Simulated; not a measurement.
# 2H-MoS2 on Zr(0001): work function and capacitance, part 2 of 6

How does 2H-MoS2 on Zr(0001) act as a gate dielectric or work-function layer?

Plane-wave DFT, LDA, built-in PAW.

So far, work function, upper face (eV): step 2 (the bare metal) 4.42.

## 3. Film on the metal, relaxed, 7 atoms, units 1

System of this step: 1 unit of 2H-MoS2 on Zr(0001). The cell holds 7 atoms: 4 Zr, 2 S and 1 Mo. Its edges and angles: a = 3.180 Å, b = 3.180 Å, c = 32.178 Å, α = 90.0°, β = 90.0°, γ = 120.0°. Regions: metal, 4 atoms (4 Zr); film, 3 atoms (2 S and 1 Mo). Vacuum lies along c.

The structure is relaxed first, because levels and dipoles at a surface follow the positions of the outer atoms.

input.yaml reads:

```yaml
crystal:
  lattice:
    - [3.18, 0.0, 0.0]
    - [-1.59, 2.753960784, 0.0]
    - [0.0, 0.0, 32.177613874]
  atoms:
    - { symbol: Zr, position: [0.33333333, 0.66666667, 0.2796975573] }
    - { symbol: Zr, position: [0.0, 0.0, 0.3606546285] }
    - { symbol: Zr, position: [0.33333333, 0.66666667, 0.4416116998] }
    - { symbol: Zr, position: [0.0, 0.0, 0.522568771] }
    - { symbol: S, position: [0.3333333333, 0.6666666667, 0.6189090407] }
    - { symbol: Mo, position: [3.3e-09, 0.9999999967, 0.6696057417] }
    - { symbol: S, position: [0.3333333333, 0.6666666667, 0.7203024427] }
kpoints:
  mp_grid: { grid: [12, 12, 1] }
hamiltonian:
  xc: lda
scf:
  occupations: { method: fermi_dirac, width: 0.1 }
  convergence: { dr2_threshold: 1.0e-09 }
efield:
  axis: 3
  dipole_correction: true
  ramp_position: 0.97
  ramp_width: 0.06
relax:
  f_tol: 0.005
  max_steps: 90
  constraints: [{ sites: [0, 1] }]
output:
  write_potential: true
  write_density: true
  volumetric_format: npy
```

On the command line:

```bash
dft run input.yaml --threads 4 --pin off --max-ram 8192MiB --backend cpu --events-out ev --progress --plain --runs-dir out
```

Numbers of over 12 decimals in the logs are rounded to 6 here.

Output:

```text
[...]
Crystal: 7 atoms, lattice volume = 281.799 Å³
Basis set: ecut = 420 eV, 5519 PW (Γ)
Bands: 45, of which v1, the nominal top of the filled ones, is band 37 counted from 1 (36 counted from 0)
Symmetry: 6 space group operations
[...]
k-points: 19 of 144 (time reversal used)
[...]
SCF iter   1: F=—  HF=-22892.857610 eV  |F-HF|=—  |Δ(HF+E_count)|=         —  Δρ=6.53e-3  dr2=1.18e0  ethr=1.77e-3  p=-0.038 e·Å  D=-2.43e-2 V/Å  ΔV_dip=0.78 eV  dr2_dipole=1.60e-1  V_vac-E_F(+/−)=5.29/4.51 eV  ⟨swp⟩=9.2  Hψ=4041  notcnv=0
[...]
SCF iter  11: F=-22892.823950 eV  HF=-22892.823950 eV  |F-HF|=1.13e-10  |Δ(HF+E_count)|=  4.15e-10  Δρ=2.71e-7  dr2=4.81e-10  ethr=1.35e-12  p=-0.027 e·Å  D=-1.76e-2 V/Å  ΔV_dip=0.57 eV  dr2_dipole=1.91e-11  V_vac-E_F(+/−)=5.00/4.43 eV  ⟨swp⟩=7.2  Hψ=5798  notcnv=0
SCF 1 converged in 11 iterations: F = -22892.823950 eV  dr2 = 4.81e-10
[...]
relax step   1: F+E_penalty+E_count = -22892.82394973 eV  Δ(F+E_penalty+E_count) = +0.000e0 eV  max|allowed force component| = 1.608e0 eV/Å  Δτ_max = 0.0000 Å  (11 SCF iters, accepted)
[...]
SCF iter  11: F=-22892.985026 eV  HF=-22892.985026 eV  |F-HF|=2.73e-10  |Δ(HF+E_count)|=   1.10e-9  Δρ=2.23e-7  dr2=4.83e-10  ethr=1.35e-12  p=-0.023 e·Å  D=-1.46e-2 V/Å  ΔV_dip=0.47 eV  dr2_dipole=2.28e-11  V_vac-E_F(+/−)=4.89/4.42 eV  ⟨swp⟩=8.7  Hψ=5380  notcnv=0
SCF 2 converged in 11 iterations: F = -22892.985026 eV  dr2 = 4.83e-10
relax step   2: F+E_penalty+E_count = -22892.98502601 eV  Δ(F+E_penalty+E_count) = -1.611e-1 eV  max|allowed force component| = 4.753e-1 eV/Å  Δτ_max = 0.1955 Å  (11 SCF iters, accepted)
[...]
SCF iter  10: F=-22893.101320 eV  HF=-22893.101320 eV  |F-HF|=5.13e-10  |Δ(HF+E_count)|=  8.59e-10  Δρ=2.48e-7  dr2=6.93e-10  ethr=1.35e-12  p=-0.022 e·Å  D=-1.40e-2 V/Å  ΔV_dip=0.45 eV  dr2_dipole=7.11e-11  V_vac-E_F(+/−)=4.87/4.41 eV  ⟨swp⟩=8.8  Hψ=5546  notcnv=0
SCF 3 converged in 10 iterations: F = -22893.101320 eV  dr2 = 6.93e-10
relax step   3: F+E_penalty+E_count = -22893.10132046 eV  Δ(F+E_penalty+E_count) = -1.163e-1 eV  max|allowed force component| = 5.036e-1 eV/Å  Δτ_max = 0.1946 Å  (10 SCF iters, accepted)
[... from here on, the SCF cycles and remarks between the steps are left out ...]
relax step   4: F+E_penalty+E_count = -22893.26758956 eV  Δ(F+E_penalty+E_count) = -1.663e-1 eV  max|allowed force component| = 7.688e-1 eV/Å  Δτ_max = 0.1935 Å  (10 SCF iters, accepted)
relax step   5: F+E_penalty+E_count = -22893.51033838 eV  Δ(F+E_penalty+E_count) = -2.427e-1 eV  max|allowed force component| = 1.024e0 eV/Å  Δτ_max = 0.1946 Å  (10 SCF iters, accepted)
relax step   6: F+E_penalty+E_count = -22893.84699477 eV  Δ(F+E_penalty+E_count) = -3.367e-1 eV  max|allowed force component| = 8.712e-1 eV/Å  Δτ_max = 0.1947 Å  (11 SCF iters, accepted)
relax step   7: F+E_penalty+E_count = -22893.99251078 eV  Δ(F+E_penalty+E_count) = -1.455e-1 eV  max|allowed force component| = 7.122e-1 eV/Å  Δτ_max = 0.1947 Å  (11 SCF iters, accepted)
relax step   8: F+E_penalty+E_count = -22894.11419186 eV  Δ(F+E_penalty+E_count) = -1.217e-1 eV  max|allowed force component| = 4.613e-1 eV/Å  Δτ_max = 0.2000 Å  (11 SCF iters, accepted)
relax step   9: F+E_penalty+E_count = -22894.19015745 eV  Δ(F+E_penalty+E_count) = -7.597e-2 eV  max|allowed force component| = 2.572e-1 eV/Å  Δτ_max = 0.2000 Å  (11 SCF iters, accepted)
relax step  10: F+E_penalty+E_count = -22894.21321511 eV  Δ(F+E_penalty+E_count) = -2.306e-2 eV  max|allowed force component| = 1.597e-1 eV/Å  Δτ_max = 0.1832 Å  (10 SCF iters, accepted)
SCF iter   1: F=—  HF=-22894.214231 eV  |F-HF|=—  |Δ(HF+E_count)|=         —  Δρ=4.72e-4  dr2=5.05e-3  ethr=6.32e-5  p=-0.028 e·Å  D=-1.78e-2 V/Å  ΔV_dip=0.57 eV  dr2_dipole=6.79e-4  V_vac-E_F(+/−)=5.01/4.44 eV  ⟨swp⟩=2.0  Hψ=1573  notcnv=0
[...]
SCF iter   8: F=-22894.213942 eV  HF=-22894.213942 eV  |F-HF|=2.80e-10  |Δ(HF+E_count)|=   1.15e-9  Δρ=2.68e-7  dr2=5.28e-10  ethr=1.35e-12  p=-0.027 e·Å  D=-1.74e-2 V/Å  ΔV_dip=0.56 eV  dr2_dipole=1.09e-12  V_vac-E_F(+/−)=5.01/4.45 eV  ⟨swp⟩=9.3  Hψ=5547  notcnv=0
SCF 11 converged in 8 iterations: F = -22894.213942 eV  dr2 = 5.28e-10
relax step  11: F+E_penalty+E_count = -22894.21394206 eV  Δ(F+E_penalty+E_count) = -7.270e-4 eV  max|allowed force component| = 4.320e-3 eV/Å  Δτ_max = 0.0106 Å  (8 SCF iters, accepted)
NSCF: frozen V_eff on 19 k-points
[...]
SCF converged after 8 iterations
Free energy (F): -22894.213942 eV
[...]
Internal energy: -22893.985500 eV  (E = F + TS)
E sigma→0 (E₀):  -22894.099721 eV
Entropy (-TS):   -0.228442 eV (-32.635 meV/atom)
Fermi energy:    4.405888 eV
Dipole field:    D = -0.017411 V/Å  (p = -0.027114 e·Å, saw-weighted, corrected)
Work function:   Φ+ = 5.0062 eV   Φ− = 4.4460 eV
[...]
--- Forces (eV/Å), atoms counted from 1 ---
  atom   1  Zr     0.00000000     0.00000000     0.68970218
  atom   2  Zr    -0.00000000    -0.00000000    -0.69393235
  atom   3  Zr     0.00000000     0.00000000    -0.00040971
  atom   4  Zr    -0.00000000    -0.00000000     0.00431977
  atom   5  S     -0.00000000    -0.00000000    -0.00039269
  atom   6  Mo    -0.00000000    -0.00000000    -0.00240980
  atom   7  S      0.00000000    -0.00000000     0.00316413
  max |Σ_I F_I| component: 4.15e-5 eV/Å
--- Band table (eV; the first three rows and the last of 19) ---
  k-point 0: bands = [... 33 lower, 3.9111, 3.9111, 4.3266, 4.6935, 5.1853, 5.2767, 5.2767, 5.2935, ... 4 higher]
  k-point 1: bands = [... 33 lower, 3.9989, 4.1055, 4.3047, 4.6283, 4.8956, 4.9741, 5.3055, 5.3614, ... 4 higher]
  k-point 2: bands = [... 33 lower, 3.8960, 4.0723, 4.1742, 4.3192, 4.4962, 4.6902, 5.0418, 5.3080, ... 4 higher]
  k-point 18: bands = [... 33 lower, 3.3813, 3.7118, 3.9381, 4.4943, 4.5221, 4.5345, 4.5850, 4.6921, ... 4 higher]
--- Relaxed structure (11 steps of the walk, 11 accepted, 0 SCFs on fresh bases) ---
  F+E_penalty+E_count = -22894.21394206 eV   max|allowed force component| = 4.320e-3 eV/Å
  atoms:
    - { symbol: Zr, position: [0.333333, 0.666667, 0.279698] }
    - { symbol: Zr, position: [2.4005375912354136e-17, 6.344131563378176e-17, 0.360655] }
    - { symbol: Zr, position: [0.333333, 0.666667, 0.439205] }
    - { symbol: Zr, position: [1.979487282660715e-17, 6.344131563378176e-17, 0.518821] }
    - { symbol: S, position: [0.333333, 0.666667, 0.572965] }
    - { symbol: Mo, position: [0.0, 1.0, 0.624321] }
    - { symbol: S, position: [0.333333, 0.666667, 0.671195] }
```

Elapsed: 2.1 min, on 4 threads of Arm Neoverse N1, shared host; peak memory 0.67 GiB; 8.1 min of CPU time.

The steps of the relaxation:

```csv
step,energy less that of the first step (eV),largest force component (eV/Å)
1,0.0000,1.6076
2,-0.1611,0.4753
3,-0.2774,0.5036
4,-0.4436,0.7688
5,-0.6864,1.0243
6,-1.0230,0.8712
7,-1.1686,0.7122
8,-1.2902,0.4613
9,-1.3662,0.2572
10,-1.3893,0.1597
11,-1.3900,0.0043
```

The run keeps the 6 symmetry operations that it works with, so distortions that break them were not tested.

The atoms that moved most (Å):

```csv
atom,dx,dy,dz,length
S7,0.000,0.000,-1.580,1.580
S5,0.000,0.000,-1.478,1.478
Mo6,0.000,0.000,-1.457,1.457
Zr4,0.000,0.000,-0.121,0.121
Zr3,0.000,0.000,-0.077,0.077
```

The relaxed structure:

```cif
data_structure
_symmetry_space_group_name_H-M 'P 1'
_symmetry_Int_Tables_number 1
_cell_length_a 3.1800
_cell_length_b 3.1800
_cell_length_c 32.1776
_cell_angle_alpha 90.000
_cell_angle_beta 90.000
_cell_angle_gamma 120.000
_cell_volume 281.80
loop_
_atom_site_label
_atom_site_type_symbol
_atom_site_fract_x
_atom_site_fract_y
_atom_site_fract_z
_atom_site_occupancy
Zr1 Zr 0.33333 0.66667 0.27970 1
Zr2 Zr 0.00000 0.00000 0.36065 1
Zr3 Zr 0.33333 0.66667 0.43921 1
Zr4 Zr 0.00000 0.00000 0.51882 1
S5 S 0.33333 0.66667 0.57297 1
Mo6 Mo 0.00000 0.00000 0.62432 1
S7 S 0.33333 0.66667 0.67120 1
```

This step gave:

```yaml
energy_at_zero_smearing: -22894.0997 eV
work_function_upper_face: 5.006 eV
work_function_lower_face: 4.446 eV
dipole_along_the_normal: -0.02711 e·Å
step_between_the_vacuum_levels: 0.5602 eV
```

Running mean over 2.605 and then 6.263 Å of the planar mean; the ramp of the sawtooth is left out. Electron's electrostatic potential energy less the Fermi level against z:

z (Å), electron's electrostatic potential energy less the Fermi level (eV) and a bar from the least value:
```
        4        4.2 ############################
        5        3.2 ##########################
        6        1.2 #######################
        7       -0.8 ##################
        8       -2.9 ##############
        9       -4.9 ##########
       10       -6.9 ######
       11       -8.2 ####
       12       -8.5 ###
       13       -8.5 ###
       14       -8.7 ###
       15       -9.0 ##
       16       -9.1 ##
       17       -9.6 #
       18      -10.2 
       19       -9.8 #
       20       -8.4 ####
       21       -6.0 ########
       22       -3.8 #############
       23       -1.1 ##################
       24        1.6 #######################
       25        3.7 ###########################
       26        4.7 #############################
       27        5.0 ##############################
       28        5.0 ##############################
```

The relaxation took 11 steps and lowered the energy by 1.4 eV; the largest force on the free atoms ends at 0.0043 eV/Å.

The work function is now 5.01 eV, +0.59 eV from the bare metal.

## 4. Single point, 7 atoms, units 1, field 0.1 V/Å

A sawtooth potential applies the field, turning back in the middle of the vacuum. With the dipole correction the typed value is the field outside the slab. The induced dipole is small, so the SCF threshold is tight.

input.yaml reads:

```yaml
crystal:
  lattice:
    - [3.18, 0.0, 0.0]
    - [-1.59, 2.753960784, 0.0]
    - [0.0, 0.0, 32.177613874]
  atoms:
    - { symbol: Zr, position: [0.3333333333, 0.6666666667, 0.2796975573] }
    - { symbol: Zr, position: [0.0, 0.0, 0.3606546285] }
    - { symbol: Zr, position: [0.3333333333, 0.6666666667, 0.4392052746] }
    - { symbol: Zr, position: [0.0, 0.0, 0.5188207929] }
    - { symbol: S, position: [0.3333333333, 0.6666666667, 0.5729653897] }
    - { symbol: Mo, position: [0.0, 1.0, 0.6243210215] }
    - { symbol: S, position: [0.3333333333, 0.6666666667, 0.6711950154] }
kpoints:
  mp_grid: { grid: [12, 12, 1] }
hamiltonian:
  xc: lda
scf:
  occupations: { method: fermi_dirac, width: 0.1 }
  convergence: { dr2_threshold: 1.0e-10 }
efield:
  axis: 3
  dipole_correction: true
  ramp_position: 0.97
  ramp_width: 0.06
  amplitude: 0.1
output:
  write_potential: true
  write_density: true
  volumetric_format: npy
```

Output:

```text
[...]
Crystal: 7 atoms, lattice volume = 281.799 Å³
Basis set: ecut = 420 eV, 5519 PW (Γ)
Bands: 45, of which v1, the nominal top of the filled ones, is band 37 counted from 1 (36 counted from 0)
Symmetry: 6 space group operations
[...]
k-points: 19 of 144 (time reversal used)
[...]
SCF iter   1: F=—  HF=-22900.202244 eV  |F-HF|=—  |Δ(HF+E_count)|=         —  Δρ=6.36e-2  dr2=2.23e2  ethr=3.10e-3  p=0.075 e·Å  D=4.84e-2 V/Å  ΔV_dip=-1.56 eV  dr2_dipole=2.91e1  V_vac-E_F(+/−)=8.40/7.00 eV  ⟨swp⟩=8.9  Hψ=4039  notcnv=0
[...]
SCF iter  14: F=-22894.215098 eV  HF=-22894.215098 eV  |F-HF|=8.37e-11  |Δ(HF+E_count)|=  2.76e-10  Δρ=6.48e-8  dr2=2.66e-11  ethr=1.00e-12  p=0.050 e·Å  D=3.23e-2 V/Å  ΔV_dip=-1.04 eV  dr2_dipole=1.38e-13  V_vac-E_F(+/−)=5.80/3.88 eV  ⟨swp⟩=3.0  Hψ=1680  notcnv=0
SCF 1 converged in 14 iterations: F = -22894.215098 eV  dr2 = 2.66e-11
[...]
SCF converged after 14 iterations
Free energy (F): -22894.215098 eV
[...]
Internal energy: -22893.986873 eV  (E = F + TS)
E sigma→0 (E₀):  -22894.100985 eV
Entropy (-TS):   -0.228224 eV (-32.603 meV/atom)
Fermi energy:    4.328810 eV
Dipole field:    D = 0.032267 V/Å  (p = 0.050250 e·Å, saw-weighted, corrected)
Work function:   not extracted (applied field tilts the vacuum); planar V_es + V_field profile in the machine report
[...]
--- Band table (eV; the first three rows and the last of 19) ---
  k-point 0: bands = [... 33 lower, 3.8357, 3.8357, 4.2350, 4.6168, 5.1073, 5.1998, 5.1998, 5.2115, ... 4 higher]
  k-point 1: bands = [... 33 lower, 3.9236, 4.0295, 4.2166, 4.5521, 4.8132, 4.8972, 5.2288, 5.2839, ... 4 higher]
  k-point 2: bands = [... 33 lower, 3.8185, 3.9945, 4.0991, 4.2388, 4.4193, 4.6096, 4.9653, 5.2310, ... 4 higher]
  k-point 18: bands = [... 33 lower, 3.3043, 3.6348, 3.8611, 4.4172, 4.4459, 4.4615, 4.5094, 4.6162, ... 4 higher]
```

Run time: 20 s. Hardware: 4 threads; peak memory 0.71 GiB; 79 s of CPU time.

Reading the cycles: dr2 is the Hartree energy of the density residual (eV), the measure of convergence; HF is the Harris–Foulkes estimate of the energy, which meets the free energy F at convergence.

This step gave:

| Property | Result |
| --- | --- |
| energy at zero smearing | -22894.1010 eV |
| dipole along the normal | 0.05025 e·Å |

The dipole is 0.0503 e·Å.

## 5. Single point, 7 atoms, units 1, field -0.1 V/Å

Changes to input.yaml since step 4:

```diff
@@ -25,3 +25,3 @@
   ramp_width: 0.06
-  amplitude: 0.1
+  amplitude: -0.1
 output:
```

Output:

```text
[...]
Crystal: 7 atoms, lattice volume = 281.799 Å³
Basis set: ecut = 420 eV, 5519 PW (Γ)
Bands: 45, of which v1, the nominal top of the filled ones, is band 37 counted from 1 (36 counted from 0)
Symmetry: 6 space group operations
[...]
k-points: 19 of 144 (time reversal used)
[...]
SCF iter   1: F=—  HF=-22900.231954 eV  |F-HF|=—  |Δ(HF+E_count)|=         —  Δρ=6.35e-2  dr2=2.22e2  ethr=3.10e-3  p=-0.075 e·Å  D=-4.84e-2 V/Å  ΔV_dip=1.56 eV  dr2_dipole=2.88e1  V_vac-E_F(+/−)=6.93/8.19 eV  ⟨swp⟩=8.9  Hψ=4031  notcnv=0
[...]
SCF iter  14: F=-22894.220517 eV  HF=-22894.220517 eV  |F-HF|=6.18e-11  |Δ(HF+E_count)|=  1.93e-10  Δρ=1.12e-7  dr2=7.48e-11  ethr=1.00e-12  p=-0.104 e·Å  D=-6.70e-2 V/Å  ΔV_dip=2.16 eV  dr2_dipole=2.91e-13  V_vac-E_F(+/−)=4.30/4.96 eV  ⟨swp⟩=8.4  Hψ=3431  notcnv=0
SCF 1 converged in 14 iterations: F = -22894.220517 eV  dr2 = 7.48e-11
[...]
SCF converged after 14 iterations
Free energy (F): -22894.220517 eV
[...]
Internal energy: -22893.991876 eV  (E = F + TS)
E sigma→0 (E₀):  -22894.106196 eV
Entropy (-TS):   -0.228641 eV (-32.663 meV/atom)
Fermi energy:    4.481859 eV
Dipole field:    D = -0.067011 V/Å  (p = -0.104357 e·Å, saw-weighted, corrected)
Work function:   not extracted (applied field tilts the vacuum); planar V_es + V_field profile in the machine report
[...]
--- Band table (eV; the first three rows and the last of 19) ---
  k-point 0: bands = [... 33 lower, 3.9854, 3.9854, 4.4168, 4.7692, 5.2620, 5.3526, 5.3526, 5.3745, ... 4 higher]
  k-point 1: bands = [... 33 lower, 4.0731, 4.1804, 4.3915, 4.7033, 4.9769, 5.0498, 5.3811, 5.4379, ... 4 higher]
  k-point 2: bands = [... 33 lower, 3.9723, 4.1489, 4.2481, 4.3984, 4.5721, 4.7699, 5.1172, 5.3839, ... 4 higher]
  k-point 18: bands = [... 33 lower, 3.4572, 3.7877, 4.0140, 4.5703, 4.5972, 4.6063, 4.6595, 4.7669, ... 4 higher]
```

The job ended after 21 s (4 threads; peak memory 0.71 GiB; 80 s of CPU time).

This step gave:

* energy at zero smearing: -22894.1062 eV
* dipole along the normal: -0.1044 e·Å

The dipole is -0.104 e·Å.

## 6. Response with the atoms held, 7 atoms, units 1

This step: plane-wave DFT, LDA, built-in PAW; a film on a metal in a field, atoms held.

The two fields give this film's response with the atoms held: the electronic part.

This step gave:

```yaml
equivalent_conductor_thickness_p_eps_0ae: 15.97 Å
distance_between_the_outer_atoms: 12.60 Å
vacuum_equivalent_thickness: -0.9809 Å
film_thickness: 4.903 Å
```

Local field over the applied field, running mean. From the potentials at -0.1 and 0.1 V/Å; running mean over 2.605 and then 6.263 Å. The local field over applied field by z:

```csv
z (Å),local field over applied field
5,0.721
6,0.600
7,0.438
8,0.282
9,0.139
10,0.0375
11,-0.00339
12,-0.00521
13,-5.4e-4
14,-4.9e-5
15,0.00139
16,0.00291
17,0.00611
18,0.0139
19,0.0453
20,0.125
21,0.254
22,0.406
23,0.562
24,0.716
25,0.853
26,0.935
```

Electrons, planar mean, per unit field. Induced electron density against z:

```csv
z (Å),induced electron density (e/Å³ per V/Å)
5,2.8e-4
6,0.00127
7,0.00337
8,0.00145
9,-6.3e-4
10,1.6e-4
11,-7.0e-5
12,4.2e-6
13,-6.5e-5
14,1.5e-4
15,-7.5e-5
16,-8.3e-7
17,4.7e-5
18,-1.3e-4
19,7.9e-5
20,-7.4e-4
21,-4.5e-6
22,-0.00153
23,-0.00267
24,-4.9e-4
25,-5.5e-5
26,-5.5e-6
```

By hand: between -0.1 and 0.1 V/Å the dipole changes by 0.1546 e·Å, a slope of 0.7730 e·Å²/V. A perfect conductor of thickness t has p = ε₀AEt, so t = 180.95 × 0.7730 / 8.758 = 15.97 Å (e/ε₀ = 180.95 V·Å, A in Å²).

From the metal's top layer to the film's top atom it is 4.9 Å, gap included. Seen from far outside, the potential is that of a bare conductor whose surface lies 0.98 Å over the top atom: the vacuum-equivalent thickness, -0.98 Å.

(Part 2 of 6 ends here.)

[Logs are printed without paths, hosts, clocks, repeated set-up lines and the standing remarks that a program may print on its own settings, such as how far it seeks lower states.]

[Hosts, paths, dates, database ids (printed as entryN), source tags and the programs' standing remarks are cut or masked in the printed files.]

[Maps of the electrostatic potential energy from the program leave out the sawtooth potential of an applied field or a dipole correction, so their vacuum need not be flat; planar profiles and work functions include it.]
